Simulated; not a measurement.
# Barriers and T(E) in SiC/Cd, part 2 of 4

Is SiC/Cd a contact for electrons or for holes? The semiconductor is SiC zinc blende(111), undoped, with its far face capped by hydrogen, and the metal is Cd hcp(0001), in direct contact. After relaxation the nearest pair at the metal is Cd–Si at 3.07 Å, at a slant. The common net has a side of 3.097 Å, which strains the semiconductor by +0.0 % and the metal by +2.2 %, against typed lattice constants near PBE's. The first steps treat the bulk crystals alone.

PBE DFT, plane waves, PAW files (the session's first sound run).

So far. Step 2 (The strained electrode, 6 atoms, electrode SiC zinc …): Little changed from the start: no atom moved by 0.005 Å and no cell edge by 0.1 %.

## (3) Layer spacing of the electrode, 2 atoms, electrode Cd hcp(0001)

System of this step: Cd. Symmetry: P6_3/mmc, No. 194, hexagonal system. The conventional cell has a = 3.097 Å, b = 3.097 Å, c = 5.612 Å, α = 90.00°, β = 90.00°, γ = 120.00°. Nearest to Cd lie 12 Cd at 3.10 to 3.33 Å.

The electrode is held to the junction's net and relaxed along the normal; its spacing is used for the ideal lead layers.

input.yaml

```yaml
crystal:
  lattice:
    - [3.097, 0.0, 0.0]
    - [-1.5485, 2.6820806755, 0.0]
    - [0.0, 0.0, 5.6117722772]
  atoms:
    - { symbol: Cd, position: [0.0, 0.0, 0.0] }
    - { symbol: Cd, position: [0.3333333333, 0.6666666667, 0.5] }
kpoints:
  mp_grid: { grid: [12, 12, 6] }
scf:
  occupations: { method: fermi_dirac, width: 0.1 }
  max_iter: 150
hamiltonian:
  xc: pbe
relax:
  f_tol: 0.01
  max_steps: 40
  cell: { fix: [a, b, angles] }
```

Command:

```bash
> dft run input.yaml --threads 4 --pin off --max-ram 16384MiB --backend cpu --events-out ev --progress --plain --runs-dir out
```

Numbers of over 12 decimals in the logs are rounded to 6 here.

The program printed:

```text
[...]
Crystal: 2 atoms, lattice volume = 46.614 Å³
Basis set: ecut = 420 eV, 907 PW (Γ), exchange–correlation on 48×48×80 points (8 copies of the dense FFT grid, shifted against one another)
Bands: 24, of which v1, the nominal top of the filled ones, is band 20 counted from 1 (19 counted from 0)
Symmetry: 24 space group operations
[...]
k-points: 76 of 864
[...]
SCF iter   1: F=—  HF=-16508.894528 eV  |F-HF|=—  |Δ(HF+E_count)|=         —  Δρ=6.00e-4  dr2=1.10e-4  ethr=1.77e-3  ⟨swp⟩=5.6  Hψ=6995  notcnv=0
[...]
SCF iter   6: F=-16508.895151 eV  HF=-16508.895151 eV  |F-HF|=7.64e-11  |Δ(HF+E_count)|=   3.71e-8  Δρ=2.66e-6  dr2=2.79e-9  ethr=1.00e-10  ⟨swp⟩=1.9  Hψ=6083  notcnv=0
SCF 1 converged in 6 iterations: F = -16508.895151 eV  dr2 = 2.79e-9
[...]
relax step   1: F+E_penalty+E_count = -16508.89515131 eV  Δ(F+E_penalty+E_count) = +0.000e0 eV  max|allowed force component| = 1.295e-16 eV/Å  Δτ_max = 0.0000 Å  P = -0.816 GPa  Ω = 46.614 Å³  fix = [a, b, alpha, beta, gamma]  reactions: a -1.506, b -1.506 GPa  (6 SCF iters, dr2 threshold 1.00e-7 eV, accepted)
Crystal: 2 atoms, lattice volume = 46.876 Å³
Basis set: ecut = 420 eV, 919 PW (Γ), exchange–correlation on 48×48×80 points (8 copies of the dense FFT grid, shifted against one another)
[...]
SCF iter   4: F=-16508.895924 eV  HF=-16508.895924 eV  |F-HF|=2.43e-8  |Δ(HF+E_count)|=   9.10e-8  Δρ=1.12e-5  dr2=6.11e-8  ethr=5.00e-10  ⟨swp⟩=2.2  Hψ=6456  notcnv=0
SCF 2 converged in 4 iterations: F = -16508.895924 eV  dr2 = 6.11e-8
relax step   2: F+E_penalty+E_count = -16508.89592359 eV  Δ(F+E_penalty+E_count) = -7.723e-4 eV  max|allowed force component| = 1.110e-16 eV/Å  Δτ_max = 0.0000 Å  P = -1.009 GPa  Ω = 46.876 Å³  energy of the carried Pulay correction = -9.728e-5 eV  fix = [a, b, alpha, beta, gamma]  reactions: a -1.760, b -1.760 GPa  (4 SCF iters, dr2 threshold 2.00e-7 eV, accepted)
Crystal: 2 atoms, lattice volume = 48.684 Å³
Basis set: ecut = 420 eV, 943 PW (Γ), exchange–correlation on 48×48×80 points (8 copies of the dense FFT grid, shifted against one another)
[...]
SCF iter   5: F=-16508.894233 eV  HF=-16508.894233 eV  |F-HF|=6.37e-9  |Δ(HF+E_count)|=   2.50e-7  Δρ=1.68e-5  dr2=9.76e-8  ethr=5.00e-10  ⟨swp⟩=2.4  Hψ=6445  notcnv=0
SCF 3 converged in 5 iterations: F = -16508.894233 eV  dr2 = 9.76e-8
relax step   3: F+E_penalty+E_count = -16508.89423292 eV  Δ(F+E_penalty+E_count) = +1.691e-3 eV  max|allowed force component| = 7.401e-17 eV/Å  Δτ_max = 0.0000 Å  P = -2.146 GPa  Ω = 48.684 Å³  energy of the carried Pulay correction = -7.448e-4 eV  fix = [a, b, alpha, beta, gamma]  (5 SCF iters, dr2 threshold 2.00e-7 eV, rejected (line search))
[...]
relax step   4: F+E_penalty+E_count = -16508.89705139 eV  Δ(F+E_penalty+E_count) = -1.128e-3 eV  max|allowed force component| = 3.701e-17 eV/Å  Δτ_max = 0.0000 Å  P = -1.478 GPa  Ω = 47.558 Å³  energy of the carried Pulay correction = -3.460e-4 eV  fix = [a, b, alpha, beta, gamma]  reactions: a -2.273, b -2.273 GPa  (8 SCF iters, accepted)
[...]
relax step   5: F+E_penalty+E_count = -16508.89705436 eV  Δ(F+E_penalty+E_count) = -2.979e-6 eV  max|allowed force component| = 7.401e-17 eV/Å  Δτ_max = 0.0000 Å  P = -1.565 GPa  Ω = 47.693 Å³  energy of the carried Pulay correction = -3.947e-4 eV  fix = [a, b, alpha, beta, gamma]  reactions: a -2.352, b -2.352 GPa  (4 SCF iters, dr2 threshold 3.13e-8 eV, accepted)
[...]
SCF iter   6: F=-16508.897423 eV  HF=-16508.897423 eV  |F-HF|=3.64e-12  |Δ(HF+E_count)|=  3.64e-12  Δρ=4.27e-8  dr2=6.86e-13  ethr=1.00e-12  ⟨swp⟩=5.0  Hψ=6510  notcnv=0
SCF 6 converged in 6 iterations: F = -16508.897423 eV  dr2 = 6.86e-13
relax step   6: F+E_penalty+E_count = -16508.89742338 eV  Δ(F+E_penalty+E_count) = -3.690e-4 eV  max|allowed force component| = 6.939e-17 eV/Å  Δτ_max = 0.0000 Å  P = -1.569 GPa  Ω = 47.693 Å³  fix = [a, b, alpha, beta, gamma]  reactions: a -2.354, b -2.354 GPa  stress off target by 1.79e-3 GPa on what of the cell is left free  SCF on the basis re-selected at this cell (its energy is not comparable with the rows above)  (6 SCF iters)
basis re-selected at this cell: Δ(F+E_penalty+E_count) = -3.690e-4 eV, ΔP = -0.004 GPa vs the last step (what re-selecting the basis moved, of the pressure what is left beyond the Pulay correction that the steps carried, after the strain that the cell walked since its last selection, with what the two solves' SCF thresholds leave and, on support functions, any second-order correction that the steps lacked; it is no m [...]
SCF converged after 6 iterations
Free energy (F): -16508.897423 eV
[...]
Internal energy: -16508.871415 eV  (E = F + TS)
E sigma→0 (E₀):  -16508.884419 eV
Entropy (-TS):   -0.026008 eV (-13.004 meV/atom)
Fermi energy:    12.956690 eV
[...]
--- Stress (GPa, compression-positive) ---
       -2.354364      -0.000000       0.000000
        0.000000      -2.354364       0.000000
        0.000000       0.000000       0.001790
  P = ⅓ Tr σ = -1.5690 GPa (-15.690 kbar)
--- Relaxed structure (5 steps of the walk, 4 accepted, 1 SCFs on fresh bases) ---
[...]
cell:  # Å, volume = 47.6933 Å³
    - [3.097000, 0, 0.0]
    - [-1.548500, 2.682081, 0.0]
    - [0.0, 0.0, 5.741746]
  atoms:
    - { symbol: Cd, position: [9.251858539620045e-18, -5.088522196306338e-17, 0.0] }
    - { symbol: Cd, position: [0.333333, 0.666667, 0.5] }
```

Elapsed: 5.8 s, on 4 threads of Arm Neoverse V1, shared host; peak memory 0.38 GiB.

The steps of the relaxation:

| step | energy less that of the first step (eV) | largest force component (eV/Å) | pressure (GPa) | volume (Å³) |
| --- | --- | --- | --- | --- |
| 1 | 0.0000 | 0.0000 | -0.82 | 46.61 |
| 2 | -0.0008 | 0.0000 | -1.01 | 46.88 |
| 3 | 0.0009 | 0.0000 | -2.15 | 48.68 |
| 4 | -0.0019 | 0.0000 | -1.48 | 47.56 |
| 5 | -0.0019 | 0.0000 | -1.57 | 47.69 |
| 6* | -0.0023 | 0.0000 | -1.57 | 47.69 |

Relaxation steps marked * repeat the geometry before them on a plane-wave basis chosen anew for their cell, so energy and pressure can jump there. Relaxation step 3 was tried and not accepted.

The run keeps the 24 symmetry operations that it works with, so distortions that break them were not tested.

| conventional cell, symmetrised | before | after | change |
| --- | --- | --- | --- |
| a (Å) | 3.097 | 3.097 | -0.0 % |
| b (Å) | 3.097 | 3.097 | -0.0 % |
| c (Å) | 5.612 | 5.742 | +2.3 % |
| volume (Å³/atom) | 23.31 | 23.85 | +2.3 % |

Final coordinates:

```
Cd
1.0
     3.09700    0.00000    0.00000
    -1.54850    2.68208    0.00000
     0.00000    0.00000    5.74175
Cd
2
Cartesian
  0.0000 0.0000 0.0000
  0.0000 1.7881 2.8709
```

This step gave:

```
free energy  : -16508.8974 eV
Fermi energy : 12.96 eV
pressure     : -1.569 GPa
```

The cell grew by 2.3 % in volume.

## (4) Relaxing the interfaces

System of this step: SiC/Cd. The cell holds 18 atoms: 6 C, 6 Si, 5 Cd and 1 H. Its edges and angles: a = 3.097 Å, b = 3.097 Å, c = 42.411 Å, α = 90.0°, β = 90.0°, γ = 120.0°. Vacuum lies along c.

The bonds at the contact set its dipole, and with it the barrier heights, so the interface is relaxed first in a short slab. The dipole correction removes the field between the unlike outer faces.

input.yaml

```yaml
crystal:
  lattice:
    - [3.097, 0.0, 0.0]
    - [-1.5485, 2.6820806755, 0.0]
    - [0.0, 0.0, 42.4110017481]
  atoms:
    - { symbol: C, position: [0.0, 0.0, 0.1886303004] }
    - { symbol: Si, position: [0.33333333, 0.66666667, 0.2035372058] }
    - { symbol: C, position: [0.33333333, 0.66666667, 0.2482579221] }
    - { symbol: Si, position: [0.66666667, 0.33333333, 0.2631648275] }
    - { symbol: C, position: [0.66666667, 0.33333333, 0.3078855437] }
    - { symbol: Si, position: [0.0, 0.0, 0.3227924491] }
    - { symbol: C, position: [0.0, 0.0, 0.3680637212] }
    - { symbol: Si, position: [0.33333333, 0.66666667, 0.3829706267] }
    - { symbol: C, position: [0.33333333, 0.66666667, 0.4276913429] }
    - { symbol: Si, position: [0.66666667, 0.33333333, 0.4425982483] }
    - { symbol: C, position: [0.66666667, 0.33333333, 0.4873189646] }
    - { symbol: Si, position: [0.0, 0.0, 0.50222587] }
    - { symbol: Cd, position: [0.33333333, 0.66666667, 0.546732127] }
    - { symbol: Cd, position: [0.0, 0.0, 0.6128915201] }
    - { symbol: Cd, position: [0.33333333, 0.66666667, 0.6790509133] }
    - { symbol: Cd, position: [0.0, 0.0, 0.7452103064] }
    - { symbol: Cd, position: [0.33333333, 0.66666667, 0.8113696996] }
    - { symbol: H, position: [0.0, 0.0, 0.1626936341] }
kpoints:
  mp_grid: { grid: [8, 8, 1] }
scf:
  occupations: { method: fermi_dirac, width: 0.1 }
  max_iter: 150
hamiltonian:
  xc: pbe
efield:
  axis: 3
  dipole_correction: true
relax:
  f_tol: 0.04
  max_steps: 60
output:
  forces: true
```

The program printed:

```text
[...]
Crystal: 18 atoms, lattice volume = 352.283 Å³
Basis set: ecut = 420 eV, 6861 PW (Γ), exchange–correlation on 48×48×576 points (8 copies of the dense FFT grid, shifted against one another)
Bands: 93, of which v1, the nominal top of the filled ones, is band 75 counted from 1 (74 counted from 0)
Symmetry: 6 space group operations
[...]
k-points: 10 of 64 (time reversal used)
[...]
SCF iter   1: F=—  HF=-46609.513931 eV  |F-HF|=—  |Δ(HF+E_count)|=         —  Δρ=3.76e-3  dr2=2.12e0  ethr=1.77e-3  p=-0.074 e·Å  D=-3.81e-2 V/Å  ΔV_dip=1.61 eV  dr2_dipole=2.16e-1  V_vac-E_F(+/−)=3.70/2.09 eV  ⟨swp⟩=9.0  Hψ=4367  notcnv=0  defer=23
efield: sawtooth ramp at fractional position 0.9370 (placed from the atoms, in the widest stretch of the axis that holds none; the zero of the levels goes with the place), width 0.1000; the density the first Hamiltonian is built on has a dipole p = -0.074 e·Å; the dipole correction subtracts the counter field D = -3.81e-2 V/Å, which shifts the + side's vacuum level by +1.61 eV against the − side's; the planar-averaged density in the ramp window peaks in size at 8.0e-5 e/Å³
[...]
SCF iter   2: F=—  HF=-46609.582338 eV  |F-HF|=—  |Δ(HF+E_count)|=   6.84e-2  Δρ=5.36e-3  dr2=7.89e-1  ethr=1.42e-3  p=0.021 e·Å  D=1.08e-2 V/Å  ΔV_dip=-0.46 eV  dr2_dipole=4.18e-3  V_vac-E_F(+/−)=3.86/4.32 eV  ⟨swp⟩=3.1  Hψ=1297  notcnv=0  defer=64
[...]
SCF iter   8: F=-46609.452028 eV  HF=-46609.452028 eV  |F-HF|=3.43e-8  |Δ(HF+E_count)|=   5.14e-6  Δρ=2.16e-5  dr2=1.85e-6  ethr=2.68e-8  p=-0.034 e·Å  D=-1.75e-2 V/Å  ΔV_dip=0.74 eV  dr2_dipole=7.84e-8  V_vac-E_F(+/−)=3.79/3.05 eV  ⟨swp⟩=5.0  Hψ=2757  notcnv=0
WARN: efield: at this solve's end the planar-averaged density reaches 2.13e-5 e/Å³ inside the ramp window [0.9135, 0.0606] (bound 1e-5 e/Å³); the window's nearer edge stands 4.33 Å from this solve's nearest atom along the axis. Its work functions, free energy, forces, stress, dipole, levels and responses can be off, and this figure does not tell by how much. A short vacuum, a low `basis.ecutwfc` or `basis.ecutrho_ratio` and negative occupations (`scf.occupations.method`) can put density there. See the manual's quickstart, § The vacuum guard
SCF 1 converged in 8 iterations: F = -46609.452028 eV  dr2 = 1.85e-6
[...]
relax step   1: F+E_penalty+E_count = -46609.45202818 eV  Δ(F+E_penalty+E_count) = +0.000e0 eV  max|allowed force component| = 2.954e0 eV/Å  Δτ_max = 0.0000 Å  (8 SCF iters, dr2 threshold 4.00e-5 eV, accepted)
[...]
SCF iter   1: F=—  HF=-46609.996946 eV  |F-HF|=—  |Δ(HF+E_count)|=         —  Δρ=4.09e-3  dr2=7.07e-2  ethr=5.40e-5  p=-0.034 e·Å  D=-1.75e-2 V/Å  ΔV_dip=0.74 eV  dr2_dipole=7.39e-4  V_vac-E_F(+/−)=3.79/3.05 eV  ⟨swp⟩=1.8  Hψ=3521  notcnv=0  defer=59
efield: sawtooth ramp at fractional position 0.9370 (handed on by an earlier solve), width 0.1000; the density the first Hamiltonian is built on has a dipole p = -0.034 e·Å; the dipole correction subtracts the counter field D = -1.75e-2 V/Å, which shifts the + side's vacuum level by +0.74 eV against the − side's; the planar-averaged density in the ramp window peaks in size at 2.1e-5 e/Å³
[...]
SCF iter   2: F=—  HF=-46610.002850 eV  |F-HF|=—  |Δ(HF+E_count)|=   5.90e-3  Δρ=3.03e-3  dr2=1.11e-1  ethr=4.74e-5  p=-0.073 e·Å  D=-3.74e-2 V/Å  ΔV_dip=1.59 eV  dr2_dipole=2.42e-3  V_vac-E_F(+/−)=3.78/2.19 eV  ⟨swp⟩=3.1  Hψ=2271  notcnv=0  defer=58
[...]
SCF iter   7: F=-46609.976941 eV  HF=-46609.976944 eV  |F-HF|=2.93e-6  |Δ(HF+E_count)|=   1.13e-5  Δρ=3.19e-5  dr2=6.50e-6  ethr=6.10e-8  p=-0.040 e·Å  D=-2.08e-2 V/Å  ΔV_dip=0.88 eV  dr2_dipole=1.51e-7  V_vac-E_F(+/−)=3.77/2.89 eV  ⟨swp⟩=5.0  Hψ=2928  notcnv=0
[...]
SCF 2 converged in 7 iterations: F = -46609.976941 eV  dr2 = 6.50e-6
relax step   2: F+E_penalty+E_count = -46609.97694147 eV  Δ(F+E_penalty+E_count) = -5.249e-1 eV  max|allowed force component| = 1.314e0 eV/Å  Δτ_max = 0.1975 Å  (7 SCF iters, dr2 threshold 1.00e-4 eV, accepted)
SCF iter   1: F=—  HF=-46610.186540 eV  |F-HF|=—  |Δ(HF+E_count)|=         —  Δρ=3.28e-3  dr2=3.84e-2  ethr=5.16e-4  p=-0.040 e·Å  D=-2.08e-2 V/Å  ΔV_dip=0.88 eV  dr2_dipole=2.55e-4  V_vac-E_F(+/−)=3.77/2.89 eV  ⟨swp⟩=6.0  Hψ=2495  notcnv=0  defer=54
[...]
SCF iter   7: F=-46610.177808 eV  HF=-46610.177811 eV  |F-HF|=2.56e-6  |Δ(HF+E_count)|=   2.01e-5  Δρ=2.94e-5  dr2=5.99e-6  ethr=5.32e-8  p=-0.043 e·Å  D=-2.23e-2 V/Å  ΔV_dip=0.95 eV  dr2_dipole=1.88e-8  V_vac-E_F(+/−)=3.77/2.83 eV  ⟨swp⟩=5.0  Hψ=3045  notcnv=0
[...]
SCF 3 converged in 7 iterations: F = -46610.177808 eV  dr2 = 5.99e-6
relax step   3: F+E_penalty+E_count = -46610.17780795 eV  Δ(F+E_penalty+E_count) = -2.009e-1 eV  max|allowed force component| = 3.202e-1 eV/Å  Δτ_max = 0.1948 Å  (7 SCF iters, dr2 threshold 1.00e-4 eV, accepted)
[...]
relax step   4: F+E_penalty+E_count = -46610.23614190 eV  Δ(F+E_penalty+E_count) = -5.833e-2 eV  max|allowed force component| = 1.100e-1 eV/Å  Δτ_max = 0.2000 Å  (10 SCF iters, dr2 threshold 6.41e-6 eV, accepted)
SCF iter   1: F=—  HF=-46610.237391 eV  |F-HF|=—  |Δ(HF+E_count)|=         —  Δρ=7.15e-4  dr2=2.78e-3  ethr=3.05e-6  p=-0.047 e·Å  D=-2.42e-2 V/Å  ΔV_dip=1.03 eV  dr2_dipole=4.23e-5  V_vac-E_F(+/−)=3.88/2.86 eV  ⟨swp⟩=3.6  Hψ=2032  notcnv=0  defer=66
[...]
SCF iter   8: F=-46610.237036 eV  HF=-46610.237036 eV  |F-HF|=2.76e-8  |Δ(HF+E_count)|=   2.53e-8  Δρ=2.63e-6  dr2=2.44e-8  ethr=6.71e-11  p=-0.048 e·Å  D=-2.46e-2 V/Å  ΔV_dip=1.04 eV  dr2_dipole=4.53e-10  V_vac-E_F(+/−)=3.88/2.84 eV  ⟨swp⟩=5.0  Hψ=3078  notcnv=0
[...]
SCF 5 converged in 8 iterations: F = -46610.237036 eV  dr2 = 2.44e-8
relax step   5: F+E_penalty+E_count = -46610.23703593 eV  Δ(F+E_penalty+E_count) = -8.940e-4 eV  max|allowed force component| = 5.081e-3 eV/Å  Δτ_max = 0.0170 Å  (8 SCF iters, accepted)
SCF converged after 8 iterations
Free energy (F): -46610.237036 eV
[...]
Internal energy: -46610.179100 eV  (E = F + TS)
E sigma→0 (E₀):  -46610.208068 eV
Entropy (-TS):   -0.057936 eV (-3.219 meV/atom)
Fermi energy:    7.189371 eV
Dipole field:    D = -0.024628 V/Å  (p = -0.047948 e·Å, saw-weighted, corrected)
Work function:   Φ+ = 3.8805 eV   Φ− = 2.8363 eV
Levels:          The Fermi level and band energies are counted from a zero that moves with the ramp; work functions are not
Vacuum region:   at the solve's end the planar-averaged density reaches 1.16e-5 e/Å³ inside the ramp window [0.9135, 0.0606] (bound 1e-5 e/Å³)
[...]
--- Forces (eV/Å), atoms counted from 1 ---
  atom   1  C      0.00000000    -0.00000000     0.00010873
  atom   2  Si    -0.00000000     0.00000000    -0.00065760
  atom   3  C      0.00000000    -0.00000000    -0.00064213
  atom   4  Si     0.00000000     0.00000000    -0.00037296
  atom   5  C      0.00000000    -0.00000000    -0.00033648
  atom   6  Si    -0.00000000     0.00000000    -0.00120102
  atom   7  C      0.00000000    -0.00000000     0.00032747
  atom   8  Si     0.00000000     0.00000000    -0.00112707
  atom   9  C      0.00000000    -0.00000000     0.00402640
  atom  10  Si     0.00000000     0.00000000    -0.00506923
  atom  11  C      0.00000000    -0.00000000     0.00012570
  atom  12  Si     0.00000000     0.00000000     0.00045435
  atom  13  Cd     0.00000000     0.00000000     0.00098396
  atom  14  Cd     0.00000000     0.00000000     0.00092042
  atom  15  Cd     0.00000000    -0.00000000     0.00165114
  atom  16  Cd     0.00000000     0.00000000    -0.00217590
  atom  17  Cd     0.00000000    -0.00000000     0.00405548
  atom  18  H     -0.00000000     0.00000000    -0.00086187
  max |Σ_I F_I| component: 2.09e-4 eV/Å
--- Relaxed structure (5 steps of the walk, 5 accepted, 0 SCFs on fresh bases) ---
  F+E_penalty+E_count = -46610.23703593 eV   max|allowed force component| = 5.081e-3 eV/Å
  atoms:
    - { symbol: C, position: [2.867390007225883e-17, -4.697594665768364e-17, 0.188577] }
    - { symbol: Si, position: [0.333333, 0.666667, 0.202634] }
    - { symbol: C, position: [0.333333, 0.666667, 0.247324] }
    - { symbol: Si, position: [0.666667, 0.333333, 0.262254] }
    - { symbol: C, position: [0.666667, 0.333333, 0.306964] }
    - { symbol: Si, position: [2.6873127918302694e-17, -4.7490452987385385e-17, 0.321860] }
    - { symbol: C, position: [2.5755152843051852e-17, -4.7809874437457056e-17, 0.366585] }
    - { symbol: Si, position: [0.333333, 0.666667, 0.381457] }
    - { symbol: C, position: [0.333333, 0.666667, 0.426224] }
    - { symbol: Si, position: [0.666667, 0.333333, 0.441042] }
    - { symbol: C, position: [0.666667, 0.333333, 0.485933] }
[...]
- { symbol: Cd, position: [0.333333, 0.666667, 0.559789] }
    - { symbol: Cd, position: [4.385270314174468e-17, -4.263914578068767e-17, 0.620249] }
    - { symbol: Cd, position: [0.333333, 0.666667, 0.680765] }
    - { symbol: Cd, position: [2.1915092752202393e-17, -4.890703446341404e-17, 0.741857] }
    - { symbol: Cd, position: [0.333333, 0.666667, 0.806100] }
    - { symbol: H, position: [2.83846642178348e-17, -4.705858547323335e-17, 0.162499] }
```

Elapsed: 44 s, on 4 threads; peak memory 1 GiB.

Relaxation path:

| step | energy less that of the first step (eV) | largest force component (eV/Å) |
| --- | --- | --- |
| 1 | 0.0000 | 2.9536 |
| 2 | -0.5249 | 1.3137 |
| 3 | -0.7258 | 0.3202 |
| 4 | -0.7841 | 0.1100 |
| 5 | -0.7850 | 0.0051 |

Forces are held to the 6 operations that the run works with; a distortion that breaks them can't arise in this run.

The atoms that moved most (Å):

| atom | dx | dy | dz | length |
| --- | --- | --- | --- | --- |
| Cd13 | 0.000 | 0.000 | 0.554 | 0.554 |
| Cd14 | 0.000 | 0.000 | 0.312 | 0.312 |
| Cd17 | 0.000 | 0.000 | -0.224 | 0.224 |
| Cd16 | 0.000 | 0.000 | -0.142 | 0.142 |
| Cd15 | 0.000 | 0.000 | 0.073 | 0.073 |
| Si10 | 0.000 | 0.000 | -0.066 | 0.066 |
| Si8 | 0.000 | 0.000 | -0.064 | 0.064 |
| C7 | 0.000 | 0.000 | -0.063 | 0.063 |

Numbers from this step:

```yaml
free_energy: -46610.2370 eV
fermi_energy: 7.189 eV
```

The largest force component on a free atom ends at 0.0051 eV/Å. At one or more of this run's solves the program warned of density in the dipole ramp over its bound, where dipole, forces and levels can be off.

[end of part 2 of 4]

[Logs are printed without paths, hosts, clocks, repeated set-up lines and the standing remarks that a program may print on its own settings, such as how far it seeks lower states.]

[Hosts, paths, dates, database ids (printed as entryN), source tags and the programs' standing remarks are cut or masked in the printed files.]
